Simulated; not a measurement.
# Zr2Ta in the C11b ordering: lattice stability ahead of a resistivity run

The plan: relax Zr2Ta in the C11b ordering, check its phonons, and, if the lattice is stable, compute its Eliashberg function and ρ(T).

Calculated with an electronic-structure code; DFT PBE, scalar-relativistic, plane waves, PAW.

The structure was built from a prototype and need not be the compound's stable phase.

### 1. Starting point

Symmetry: I4/mmm, No. 139, tetragonal system. Conventional cell: a = 3.506 Å, b = 3.506 Å, c = 10.517 Å, α = 90.00°, β = 90.00°, γ = 90.00°. Nearest to Ta lie 8 Zr at 3.04 Å. Nearest to Zr lie 4 Ta at 3.04 Å and 4 Zr at 3.04 Å. Farther neighbours are not listed.

### 2. Rough relaxation

The start is far from rest, so a relaxation with loose thresholds does the first part.

Contents of input.yaml:

```yaml
crystal:
  lattice:
    - [3.5056, 0.0, 0.0]
    - [0.0, 3.5056, 0.0]
    - [1.7528, 1.7528, 5.2584]
  atoms:
    - { symbol: Ta, position: [0.0, 0.0, 0.0] }
    - { symbol: Zr, position: [0.66666667, 0.66666667, 0.66666667] }
    - { symbol: Zr, position: [0.33333333, 0.33333333, 0.33333333] }
kpoints:
  mp_grid: { grid: [6, 6, 6] }
hamiltonian:
  xc: pbe
scf:
  occupations: { method: gaussian, width: 0.1 }
output:
  forces: true
  stress: true
  eigenvalues: true
relax:
  adjacent_minimum: "off"
  f_tol: 0.05
  max_steps: 80
  cell: { stress_tol: 0.5 }
```

Started as:

```console
dft run input.yaml --threads 4 --pin off --max-ram 8192MiB --backend cpu --events-out ev --progress --plain --runs-dir out
```

Numbers of over 12 decimals in the logs are rounded to 6 here.

The program printed:

```text
The last accepted step is kept in <dir> (removed where the run ends without a failure and the disk answers)
Engine: dft, x86_64-unknown-linux-gnu
Pseudopotentials: kind: paw
Pseudopotential: Ta, paw, valence charge 13, recommended cutoff 420 eV (normal), Ta.paw
Pseudopotential: Zr, paw, valence charge 12, recommended cutoff 420 eV (normal), Zr.paw
Functional definition: PBE
  parameter kappa = 0.804
  parameter beta = 0.066725
  exchange = pbe_x(kappa = kappa, mu = beta*pi^2/3)
  correlation = pbe_c(beta = beta)
Crystal: 3 atoms, lattice volume = 64.622 Å³
Basis set: ecut = 420 eV, 1265 PW (Γ), exchange–correlation on 48×48×80 points (8 copies of the dense FFT grid, shifted against one another)
Bands: 23, of which v1, the nominal top of the filled ones, is band 19 counted from 1 (18 counted from 0)
Symmetry: 16 space group operations
Space group: I4/mmm (ITA 139), of the structure as read, at distance tolerance 4.0e-5 Å
k-points: 30 of 216
Non-local potential: Ta, projectors of the file, l = 0: 3, l = 1: 2, l = 2: 2, l = 3: 1
Non-local potential: Zr, projectors of the file, l = 0: 3, l = 1: 2, l = 2: 2, l = 3: 2
PAW form: soft (Blöchl's): semilocal exchange-correlation on the pseudo side does not see the compensation charge
PAW one-centre angular grid: Ta, 590 points (default); XC on 64 Gauss nodes
PAW one-centre angular grid: Zr, 590 points (default); XC on 64 Gauss nodes
Initial density: superposition of atomic densities (neutral atoms: chi_scale 0, normalization atom), corrected by the library's trained network
Initial wavefunctions: pseudopotential atomic-orbital guess
Functional: x = pbe(κ = 0.804, μ = 0.219515), c = pbe(β = 0.066725)
SCF iter   1: F=—  HF=-18299.388119 eV  |F-HF|=—  |Δ(HF+E_count)|=         —  Δρ=6.04e-3  dr2=7.55e-2  ethr=1.77e-3  ⟨swp⟩=4.1  Hψ=2626  notcnv=0
preconditioner: auto → Kerker (q_TF=auto, 2.486 Å⁻¹)  [metal: Δε(μ)=0.021 eV  Ē_g=3.215 eV  σ=0.100 eV  W_gap=0.12  n_scr=12 (ndim 8)  ℏωp=16.7 eV  f_vac=0.000  D(μ)=6.10/eV (n_scr^D=78)]
SCF iter   2: F=—  HF=-18299.380742 eV  |F-HF|=—  |Δ(HF+E_count)|=   7.38e-3  Δρ=1.62e-3  dr2=1.84e-3  ethr=2.04e-4  ⟨swp⟩=1.1  Hψ=932  notcnv=0
SCF iter   3: F=—  HF=-18299.380785 eV  |F-HF|=—  |Δ(HF+E_count)|=   4.32e-5  Δρ=9.40e-4  dr2=4.27e-4  ethr=4.97e-6  ⟨swp⟩=2.0  Hψ=841  notcnv=0
SCF iter   4: F=—  HF=-18299.380799 eV  |F-HF|=—  |Δ(HF+E_count)|=   1.37e-5  Δρ=1.12e-4  dr2=1.41e-5  ethr=1.15e-6  ⟨swp⟩=2.4  Hψ=1116  notcnv=0
SCF iter   5: F=—  HF=-18299.380795 eV  |F-HF|=—  |Δ(HF+E_count)|=   3.59e-6  Δρ=2.35e-5  dr2=6.91e-7  ethr=3.80e-8  ⟨swp⟩=2.0  Hψ=891  notcnv=0
SCF iter   6: F=-18299.380795 eV  HF=-18299.380795 eV  |F-HF|=4.62e-10  |Δ(HF+E_count)|=   3.19e-8  Δρ=3.75e-6  dr2=6.89e-9  ethr=2.70e-10  ⟨swp⟩=5.4  Hψ=2855  notcnv=0
SCF 1 converged in 6 iterations: F = -18299.380795 eV  dr2 = 6.89e-9
  greatest PAW one-centre occupation: 0.999 electrons in one spin orbital (limit 2), on the Ta atom at site 0 (counted from 0), in its partial waves of l = 0
relax step   1: F+E_penalty+E_count = -18299.38079493 eV  Δ(F+E_penalty+E_count) = +0.000e0 eV  max|allowed force component| = 1.039e0 eV/Å  Δτ_max = 0.0000 Å  P = -2.564 GPa  Ω = 64.622 Å³  (6 SCF iters, dr2 threshold 1.00e-7 eV, accepted)
Crystal: 3 atoms, lattice volume = 61.672 Å³
Basis set: ecut = 420 eV, 1201 PW (Γ), exchange–correlation on 48×48×80 points (8 copies of the dense FFT grid, shifted against one another)
Initial density: handed on by an earlier stage of this run
Initial wavefunctions: those handed on with the density
SCF iter   1: F=—  HF=-18299.974835 eV  |F-HF|=—  |Δ(HF+E_count)|=         —  Δρ=4.29e-2  dr2=4.98e0  ethr=3.10e-3  ⟨swp⟩=6.8  Hψ=3454  notcnv=0
preconditioner: auto → Kerker (q_TF=auto, 2.506 Å⁻¹)  [metal: Δε(μ)=0.011 eV  Ē_g=3.511 eV  σ=0.100 eV  W_gap=0.06  n_scr=12 (ndim 8)  ℏωp=17.0 eV  f_vac=0.000  D(μ)=6.27/eV (n_scr^D=78)]
SCF iter   2: F=—  HF=-18299.457050 eV  |F-HF|=—  |Δ(HF+E_count)|=   5.18e-1  Δρ=1.32e-2  dr2=3.09e-1  ethr=3.10e-3  ⟨swp⟩=2.6  Hψ=1176  notcnv=0  defer=4
SCF iter   3: F=—  HF=-18299.399590 eV  |F-HF|=—  |Δ(HF+E_count)|=   5.75e-2  Δρ=6.63e-3  dr2=1.11e-1  ethr=8.36e-4  ⟨swp⟩=2.1  Hψ=834  notcnv=0  defer=4
SCF iter   4: F=—  HF=-18299.375186 eV  |F-HF|=—  |Δ(HF+E_count)|=   2.44e-2  Δρ=7.83e-4  dr2=4.58e-4  ethr=3.01e-4  ⟨swp⟩=2.0  Hψ=950  notcnv=0  defer=4
SCF iter   5: F=—  HF=-18299.375085 eV  |F-HF|=—  |Δ(HF+E_count)|=   1.02e-4  Δρ=1.75e-4  dr2=1.84e-5  ethr=1.24e-6  ⟨swp⟩=2.4  Hψ=1085  notcnv=0  defer=4
SCF iter   6: F=—  HF=-18299.375083 eV  |F-HF|=—  |Δ(HF+E_count)|=   1.77e-6  Δρ=5.10e-5  dr2=1.99e-6  ethr=4.98e-8  ⟨swp⟩=2.5  Hψ=1010  notcnv=0  defer=4
SCF iter   7: F=-18299.375083 eV  HF=-18299.375083 eV  |F-HF|=1.48e-8  |Δ(HF+E_count)|=   3.43e-7  Δρ=6.49e-6  dr2=3.47e-8  ethr=8.11e-10  ⟨swp⟩=6.4  Hψ=3200  notcnv=0
SCF 2 converged in 7 iterations: F = -18299.375083 eV  dr2 = 3.47e-8
  greatest PAW one-centre occupation: 1.000 electrons in one spin orbital (limit 2), on the Ta atom at site 0 (counted from 0), in its partial waves of l = 0
relax step   2: F+E_penalty+E_count = -18299.37508265 eV  Δ(F+E_penalty+E_count) = +5.712e-3 eV  max|allowed force component| = 1.187e0 eV/Å  Δτ_max = 0.1950 Å  P = +6.366 GPa  Ω = 61.672 Å³  energy of the carried Pulay correction = +5.187e-4 eV  (7 SCF iters, dr2 threshold 3.00e-7 eV, rejected (line search))
Crystal: 3 atoms, lattice volume = 63.634 Å³
Basis set: ecut = 420 eV, 1225 PW (Γ), exchange–correlation on 48×48×80 points (8 copies of the dense FFT grid, shifted against one another)
SCF iter   1: F=—  HF=-18299.684738 eV  |F-HF|=—  |Δ(HF+E_count)|=         —  Δρ=2.23e-2  dr2=1.53e0  ethr=3.10e-3  ⟨swp⟩=6.9  Hψ=3024  notcnv=0
preconditioner: auto → Kerker (q_TF=auto, 2.493 Å⁻¹)  [metal: Δε(μ)=0.021 eV  Ē_g=3.266 eV  σ=0.100 eV  W_gap=0.12  n_scr=12 (ndim 8)  ℏωp=16.8 eV  f_vac=0.000  D(μ)=6.04/eV (n_scr^D=78)]
SCF iter   2: F=—  HF=-18299.521460 eV  |F-HF|=—  |Δ(HF+E_count)|=   1.63e-1  Δρ=6.35e-3  dr2=8.71e-2  ethr=3.10e-3  ⟨swp⟩=2.2  Hψ=1007  notcnv=0  defer=2
SCF iter   3: F=—  HF=-18299.506666 eV  |F-HF|=—  |Δ(HF+E_count)|=   1.48e-2  Δρ=2.92e-3  dr2=1.89e-2  ethr=2.35e-4  ⟨swp⟩=1.3  Hψ=692  notcnv=0  defer=7
SCF iter   4: F=—  HF=-18299.502617 eV  |F-HF|=—  |Δ(HF+E_count)|=   4.05e-3  Δρ=4.32e-4  dr2=8.06e-5  ethr=5.10e-5  ⟨swp⟩=2.0  Hψ=851  notcnv=0  defer=7
SCF iter   5: F=—  HF=-18299.502602 eV  |F-HF|=—  |Δ(HF+E_count)|=   1.49e-5  Δρ=8.42e-5  dr2=1.24e-5  ethr=2.18e-7  ⟨swp⟩=2.3  Hψ=1008  notcnv=0  defer=7
SCF iter   6: F=—  HF=-18299.502603 eV  |F-HF|=—  |Δ(HF+E_count)|=   1.52e-6  Δρ=2.26e-5  dr2=7.61e-7  ethr=3.35e-8  ⟨swp⟩=2.0  Hψ=820  notcnv=0  defer=7
SCF iter   7: F=—  HF=-18299.502602 eV  |F-HF|=—  |Δ(HF+E_count)|=   9.62e-7  Δρ=3.94e-6  dr2=2.18e-8  ethr=2.06e-9  ⟨swp⟩=2.0  Hψ=844  notcnv=0  defer=7
SCF iter   8: F=-18299.502602 eV  HF=-18299.502602 eV  |F-HF|=9.82e-11  |Δ(HF+E_count)|=   2.99e-9  Δρ=6.11e-7  dr2=2.69e-10  ethr=8.11e-12  ⟨swp⟩=5.5  Hψ=2812  notcnv=0
SCF 3 converged in 8 iterations: F = -18299.502602 eV  dr2 = 2.69e-10
relax step   3: F+E_penalty+E_count = -18299.50260248 eV  Δ(F+E_penalty+E_count) = -1.218e-1 eV  max|allowed force component| = 1.367e-1 eV/Å  Δτ_max = 0.0975 Å  P = +0.298 GPa  Ω = 63.634 Å³  energy of the carried Pulay correction = +1.711e-4 eV  (8 SCF iters, accepted)
[...]
relax step   4: F+E_penalty+E_count = -18299.50512575 eV  Δ(F+E_penalty+E_count) = -2.523e-3 eV  max|allowed force component| = 1.650e-2 eV/Å  Δτ_max = 0.0166 Å  P = -0.173 GPa  Ω = 64.055 Å³  energy of the carried Pulay correction = +9.785e-5 eV  (6 SCF iters, dr2 threshold 3.00e-7 eV, accepted)
[...]
relax step   5: F+E_penalty+E_count = -18299.50595383 eV  Δ(F+E_penalty+E_count) = -8.281e-4 eV  max|allowed force component| = 2.679e-4 eV/Å  Δτ_max = 0.0008 Å  P = -0.017 GPa  Ω = 63.951 Å³  energy of the carried Pulay correction = +1.158e-4 eV  (5 SCF iters, dr2 threshold 3.00e-7 eV, accepted)
Initial wavefunctions: pseudopotential atomic-orbital guess (no wavefunctions were taken with the density)
iter 1 solved again at ethr=3.29e-8 eV; its pass at ethr=3.10e-3 eV (dr2=1.22e-5 eV) is discarded
SCF iter   1: F=—  HF=-18299.505844 eV  |F-HF|=—  |Δ(HF+E_count)|=         —  Δρ=1.38e-5  dr2=3.82e-8  ethr=3.29e-8  ⟨swp⟩=3.7  Hψ=4676  notcnv=0
preconditioner: auto → Kerker (q_TF=auto, 2.490 Å⁻¹)  [metal: Δε(μ)=0.015 eV  Ē_g=3.268 eV  σ=0.100 eV  W_gap=0.08  n_scr=12 (ndim 8)  ℏωp=16.7 eV  f_vac=0.000  D(μ)=6.00/eV (n_scr^D=78)]
SCF iter   2: F=—  HF=-18299.505846 eV  |F-HF|=—  |Δ(HF+E_count)|=   2.36e-6  Δρ=7.28e-6  dr2=5.84e-9  ethr=1.03e-10  ⟨swp⟩=2.0  Hψ=1244  notcnv=0
SCF iter   3: F=-18299.505846 eV  HF=-18299.505846 eV  |F-HF|=2.69e-10  |Δ(HF+E_count)|=   5.04e-9  Δρ=2.32e-6  dr2=1.13e-9  ethr=8.11e-12  ⟨swp⟩=5.2  Hψ=2469  notcnv=0
SCF 6 converged in 3 iterations: F = -18299.505846 eV  dr2 = 1.13e-9
relax step   6: F+E_penalty+E_count = -18299.50584636 eV  Δ(F+E_penalty+E_count) = +1.075e-4 eV  max|allowed force component| = 4.407e-4 eV/Å  Δτ_max = 0.0000 Å  P = -0.018 GPa  Ω = 63.951 Å³  stress off target by 2.38e-1 GPa  SCF on the basis re-selected at this cell (its energy is not comparable with the rows above)  (3 SCF iters)
basis re-selected at this cell: Δ(F+E_penalty+E_count) = +1.075e-4 eV, ΔP = -0.001 GPa vs the last step (what re-selecting the basis moved, of the pressure what is left beyond the Pulay correction that the steps carried, after the strain that the cell walked since its last selection, with what the two solves' SCF thresholds leave and, on support functions, any second-order correction that the steps lacked; it is no m [...]
SCF converged after 3 iterations
Free energy (F): -18299.505846 eV
Harris-Foulkes:  -18299.505846 eV  (|F-HF|=2.69e-10)
Internal energy: -18299.475846 eV  (E = F + TS)
E sigma→0 (E₀):  -18299.490846 eV
Entropy (-TS):   -0.030000 eV (-10.000 meV/atom)
Fermi energy:    15.269262 eV
--- Per-component energies (eV) ---
  E_band       = -302.208848
  E_kinetic    = 1032.623446
  E_local      = -1849.094193  (includes V_loc(G=0)·N_el)
  E_nonlocal   = 176.009577
  E_hartree    = 598.787429
  E_xc         = -541.471726
  E_vxc        = -585.562062  (∫ρ·V_xc dr)
  E_paw        = -14304.734522  (= ΣΔE_a)
  E_vpaw       = -273.760337  (= ΣTr[D̂ρ^β])
  E_aug_tail   = 0.000191  (compensation charges beyond the density's cutoff)
  E_ewald      = -3411.596049
  E_smearing   = -0.030000  (= −TS)
  E_closure    = 0.000000  (closes the sum)
  Σ components = -18299.505846   (vs F -18299.505846, Δ=0.00e0)
--- Forces (eV/Å), atoms counted from 1 ---
  atom   1  Ta    -0.00000000    -0.00000000     0.00000000
  atom   2  Zr    -0.00000000     0.00000000    -0.00044072
  atom   3  Zr    -0.00000000     0.00000000     0.00044072
  max |Σ_I F_I| component: 8.67e-19 eV/Å
--- Stress (GPa, compression-positive) ---
        0.091777       0.000000       0.000000
        0.000000       0.091777       0.000000
        0.000000       0.000000      -0.238496
  P = ⅓ Tr σ = -0.0183 GPa (-0.183 kbar)
--- Band table (eV; the first three rows and the last of 30) ---
  k-point 0: bands = [... 15 lower, 13.3075, 13.9547, 16.0719, 16.2570, 16.2570, 17.7574, 17.7574, 17.7613]
  k-point 1: bands = [... 15 lower, 13.0271, 14.4545, 16.1556, 16.2192, 16.2192, 16.9485, 16.9485, 18.6840]
  k-point 2: bands = [... 15 lower, 12.5528, 15.4088, 16.1552, 16.1552, 16.3695, 16.4439, 16.4439, 17.7603]
  k-point 29: bands = [... 15 lower, 14.3342, 14.4395, 14.4509, 14.6963, 15.9479, 16.6033, 18.6466, 19.0759]
--- Relaxed structure (5 steps of the walk, 4 accepted, 1 SCFs on fresh bases) ---
  F+E_penalty+E_count = -18299.50584636 eV   max|allowed force component| = 4.407e-4 eV/Å   (the final SCF, on the basis selected at the relaxed cell)
  cell:  # Å, volume = 63.9514 Å³
    - [3.495403, 0.0, 0.0]
    - [0.0, 3.495403, 0.0]
    - [1.747702, 1.747702, 5.234264]
  atoms:
    - { symbol: Ta, position: [0, 0, 0] }
    - { symbol: Zr, position: [0.655742, 0.655742, 0.688515] }
    - { symbol: Zr, position: [0.344258, 0.344258, 0.311485] }
```

Run time: 3.7 s. Hardware: 4 threads of Intel Xeon Platinum 8375C at 2.90GHz (Ice Lake), shared host; peak memory 0.46 GiB.

The steps of the relaxation:

```tsv
step	energy less that of the first step (eV)	largest force component (eV/Å)	pressure (GPa)	volume (Å³)
1	0.0000	1.0386	-2.56	64.62
2	0.0057	1.1865	6.37	61.67
3	-0.1218	0.1367	0.30	63.63
4	-0.1243	0.0165	-0.17	64.05
5	-0.1252	0.0003	-0.02	63.95
6*	-0.1251	0.0004	-0.02	63.95
```

Relaxation steps marked * repeat the geometry before them on a plane-wave basis chosen anew for their cell, so energy and pressure can jump there. Relaxation step 2 was tried and not accepted.

The run keeps the 16 symmetry operations that it works with, so distortions that break them were not tested.

```tsv
conventional cell, symmetrised	before	after	change
a (Å)	3.506	3.495	-0.3 %
b (Å)	3.506	3.495	-0.3 %
c (Å)	10.517	10.469	-0.5 %
volume (Å³/atom)	21.54	21.32	-1.0 %
```

The atoms that moved most (Å, as changes of fractional coordinates times the final cell):

```tsv
atom	dx	dy	dz	length
Zr3	0.000	0.000	-0.114	0.114
Zr2	0.000	0.000	0.114	0.114
```

Final coordinates:

```xyz
3
Lattice="3.4954 0.0000 0.0000 0.0000 3.4954 0.0000 1.7477 1.7477 5.2343" Properties=species:S:1:pos:R:3 pbc="T T T"
Ta    0.0000    0.0000    0.0000
Zr    3.4954    3.4954    3.6039
Zr    1.7477    1.7477    1.6304
```

Numbers from this step:

```
pressure          : -0.01831 GPa
volume per atom   : 21.32 Å³
metallic on mesh  : yes
gap on the k-mesh : 0 eV
```

The largest force is now 4.4e-4 eV/Å and the largest stress component 0.24 GPa.

### 3. Relaxing cell and atoms

Lattice constant and positions set the bands and the force constants, so the cell is relaxed first.

input.yaml, the sections that differ from step 2:

```yaml
crystal:
  lattice:
    - [3.4954031069, 0.0, 0.0]
    - [0.0, 3.4954031069, 0.0]
    - [1.7477015535, 1.7477015535, 5.2342638198]
  atoms:
    - { symbol: Ta, position: [0.0, 0.0, 0.0] }
    - { symbol: Zr, position: [0.6557424818, 0.6557424818, 0.6885150365] }
    - { symbol: Zr, position: [0.3442575182, 0.3442575182, 0.3114849635] }
kpoints:
  mp_grid: { grid: [10, 10, 10] }
relax:
  adjacent_minimum: "off"
  f_tol: 0.005
  max_steps: 80
  cell: { stress_tol: 0.05 }
# hamiltonian, scf, output: as in step 2
```

The program printed:

```text
[the first part of the log is left out]
  E_vxc        = -585.691434  (∫ρ·V_xc dr)
  E_paw        = -14304.787111  (= ΣΔE_a)
  E_vpaw       = -273.824180  (= ΣTr[D̂ρ^β])
  E_aug_tail   = 0.000189  (compensation charges beyond the density's cutoff)
  E_ewald      = -3414.824300
  E_smearing   = -0.025873  (= −TS)
  E_closure    = -0.000000  (closes the sum)
  Σ components = -18299.528725   (vs F -18299.528725, Δ=0.00e0)
--- Forces (eV/Å), atoms counted from 1 ---
  atom   1  Ta     0.00000000     0.00000000     0.00000000
[...]
P = ⅓ Tr σ = 0.0027 GPa (0.027 kbar)
--- Band table (eV; the first three rows and the last of 102) ---
[...]
--- Relaxed structure (7 steps of the walk, 6 accepted, 1 SCFs on fresh bases) ---
[...]
cell:  # Å, volume = 63.7311 Å³
    - [3.442153, 2.9559469574127924e-18, -1.6440515619901814e-11]
    - [2.955946957456132e-18, 3.442153, -1.6440506545939506e-11]
    - [1.721076, 1.721076, 5.378869]
  atoms:
    - { symbol: Ta, position: [0, 0, 0] }
    - { symbol: Zr, position: [0.656153, 0.656153, 0.687694] }
    - { symbol: Zr, position: [0.343847, 0.343847, 0.312306] }
```

Elapsed: 13 s, on 4 threads; peak memory 0.54 GiB.

Step by step:

```tsv
step	energy less that of the first step (eV)	largest force component (eV/Å)	pressure (GPa)	volume (Å³)
1	0.0000	0.0328	-0.24	63.95
2	-0.0014	0.0366	0.28	63.55
3	-0.0029	0.0309	0.17	63.60
4	0.0090	0.0350	1.27	63.25
5	-0.0045	0.0177	-0.20	63.82
6	-0.0047	0.0078	0.07	63.70
7	-0.0047	0.0011	0.00	63.73
8	-0.0048	0.0011	0.00	63.73
```

The log counts 1 steps on a newly chosen plane-wave basis, not all of them marked here; energy and pressure can jump at such steps. Relaxation step 4 was tried and not accepted.

```tsv
conventional cell, symmetrised	before	after	change
a (Å)	3.495	3.442	-1.5 %
b (Å)	3.495	3.442	-1.5 %
c (Å)	10.469	10.758	+2.8 %
volume (Å³/atom)	21.32	21.24	-0.3 %
```

The relaxed structure:

```xyz
3
Lattice="3.4422 0.0000 0.0000 0.0000 3.4422 0.0000 1.7211 1.7211 5.3789" Properties=species:S:1:pos:R:3 pbc="T T T"
Ta    0.0000    0.0000    0.0000
Zr    3.4422    3.4422    3.6990
Zr    1.7211    1.7211    1.6799
```

This step gave:

```
pressure        : 0.002735 GPa
volume per atom : 21.24 Å³
```

The largest force is now 0.0011 eV/Å and the largest stress component 0.0096 GPa.

### 4. Tight relaxation

Phonons are second derivatives about the minimum, so the remaining forces must be small: the thresholds are tightened.

Contents of input.yaml:

```yaml
crystal:
  lattice:
    - [3.4421526772, 0.0, 0.0]
    - [0.0, 3.4421526772, 0.0]
    - [1.7210763386, 1.7210763386, 5.3788686049]
  atoms:
    - { symbol: Ta, position: [0.0, 0.0, 0.0] }
    - { symbol: Zr, position: [0.6561528585, 0.6561528585, 0.6876942829] }
    - { symbol: Zr, position: [0.3438471415, 0.3438471415, 0.3123057171] }
kpoints:
  mp_grid: { grid: [8, 8, 8] }
hamiltonian:
  xc: pbe
scf:
  occupations: { method: methfessel_paxton, width: 0.2 }
output:
  forces: true
  stress: true
  eigenvalues: true
relax:
  adjacent_minimum: "off"
  f_tol: 0.001
  max_steps: 60
  cell: { stress_tol: 0.01 }
```

The program printed:

```text
[the first part of the log is left out]
  E_vxc        = -585.686919  (∫ρ·V_xc dr)
  E_paw        = -14304.788960  (= ΣΔE_a)
  E_vpaw       = -273.828428  (= ΣTr[D̂ρ^β])
  E_aug_tail   = 0.000193  (compensation charges beyond the density's cutoff)
  E_ewald      = -3413.357813
  E_smearing   = -0.001048  (= −TS)
  E_closure    = -0.000000  (closes the sum)
  Σ components = -18299.524124   (vs F -18299.524124, Δ=0.00e0)
--- Forces (eV/Å), atoms counted from 1 ---
  atom   1  Ta     0.00000000     0.00000000     0.00000000
[...]
-0.000000       0.001765       0.000000
        0.000000       0.000000      -0.001289
  P = ⅓ Tr σ = 0.0007 GPa (0.007 kbar)
--- Band table (eV; the first three rows and the last of 59) ---
[...]
--- Relaxed structure (6 steps of the walk, 5 accepted, 1 SCFs on fresh bases) ---
[...]
cell:  # Å, volume = 63.7727 Å³
    - [3.453975, 0, 0]
    - [0, 3.453975, 0]
    - [1.726988, 1.726988, 5.345597]
  atoms:
    - { symbol: Ta, position: [0, 0, 0] }
    - { symbol: Zr, position: [0.655664, 0.655664, 0.688673] }
    - { symbol: Zr, position: [0.344336, 0.344336, 0.311327] }
```

It took 7.6 s on 4 threads; peak memory 0.5 GiB.

The steps of the relaxation:

```tsv
step	energy less that of the first step (eV)	largest force component (eV/Å)	pressure (GPa)	volume (Å³)
1	0.0000	0.0827	0.01	63.73
2	0.0009	0.1605	0.07	63.89
3	-0.0011	0.0049	-0.01	63.79
4	-0.0013	0.0077	-0.01	63.79
5	-0.0013	0.0010	0.02	63.76
6	-0.0013	0.0001	0.00	63.77
7	-0.0013	0.0001	0.00	63.77
```

The log counts 1 steps on a newly chosen plane-wave basis, not all of them marked here; energy and pressure can jump at such steps. Relaxation step 2 was tried and not accepted.

```tsv
conventional cell, symmetrised	before	after	change
a (Å)	3.442	3.454	+0.3 %
b (Å)	3.442	3.454	+0.3 %
c (Å)	10.758	10.691	-0.6 %
volume (Å³/atom)	21.24	21.26	+0.1 %
```

Final coordinates:

```
Ta Zr
1.0
     3.45398    0.00000    0.00000
     0.00000    3.45398    0.00000
     1.72699    1.72699    5.34560
Ta Zr
1 2
Direct
  0.00000 0.00000 0.00000
  0.65566 0.65566 0.68867
  0.34434 0.34434 0.31133
```

This step gave:

```
pressure        : 7.47e-4 GPa
volume per atom : 21.26 Å³
```

The largest force is now 8.4e-5 eV/Å and the largest stress component 0.0018 GPa, small enough for phonons.

[end of part 1 of 3]

[Logs are printed without paths, hosts, clocks, repeated set-up lines and the standing remarks that a program may print on its own settings, such as how far it seeks lower states.]

[Hosts, paths, dates, database ids (printed as entryN), source tags and the programs' standing remarks are cut or masked in the printed files.]
